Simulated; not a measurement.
Records of electronic-structure calculations.

Zn3Pb, from a guessed structure to a relaxed one. Symmetry: Fm-3m, No. 225, cubic system. The conventional cell has a = 6.793 Å, b = 6.793 Å, c = 6.793 Å, α = 90.00°, β = 90.00°, γ = 90.00°. Nearest to Pb lie 8 Zn at 2.94 Å. Nearest to Zn lie 8 Zn at 2.94 Å. Nearest to Zn lie 4 Pb at 2.94 Å and 4 Zn at 2.94 Å. Farther neighbours are not listed. The calculation used DFT, r2SCAN, plane-wave PAW, files of the set soft_1, scalar-relativistic, no spin, cell and ions relaxed at zero pressure; PAW set soft_1, with cutoff 500 eV, 7×7×7 k-mesh, Fermi-Dirac occupations, smearing width 0.05 eV, PAW set soft 1. The space group, relaxed is Fm-3m. The conventional cell is a = 6.793, b = 6.793, c = 6.793 Å; α = 90.0°, β = 90.0°, γ = 90.0° and the volume per atom is 19.59 Å³ (guess 19.57). It took 1 run, 4.2 s in all on 4 threads of AMD EPYC 7R13 (Zen 3), shared host (the runs of this entry). Zn3Pb relaxes to Fm-3m with a = 6.793, b = 6.793 and c = 6.793 Å. The guessed volume was near the relaxed one. Spin-orbit coupling is left out, which can matter for elements this heavy.

```xyz
4
Lattice="0.0000 3.3967 3.3967 3.3967 0.0000 3.3967 3.3967 3.3967 0.0000" Properties=species:S:1:pos:R:3 pbc="T T T"
Pb    0.0000    0.0000    0.0000
Zn    3.3967    3.3967    3.3967
Zn    5.0950    5.0950    5.0950
Zn    1.6983    1.6983    1.6983
```

[Logs are printed without paths, hosts, clocks, repeated set-up lines and the standing remarks that a program may print on its own settings, such as how far it seeks lower states.]

[Hosts, paths, dates, database ids (printed as entryN), source tags and the programs' standing remarks are cut or masked in the printed files.]
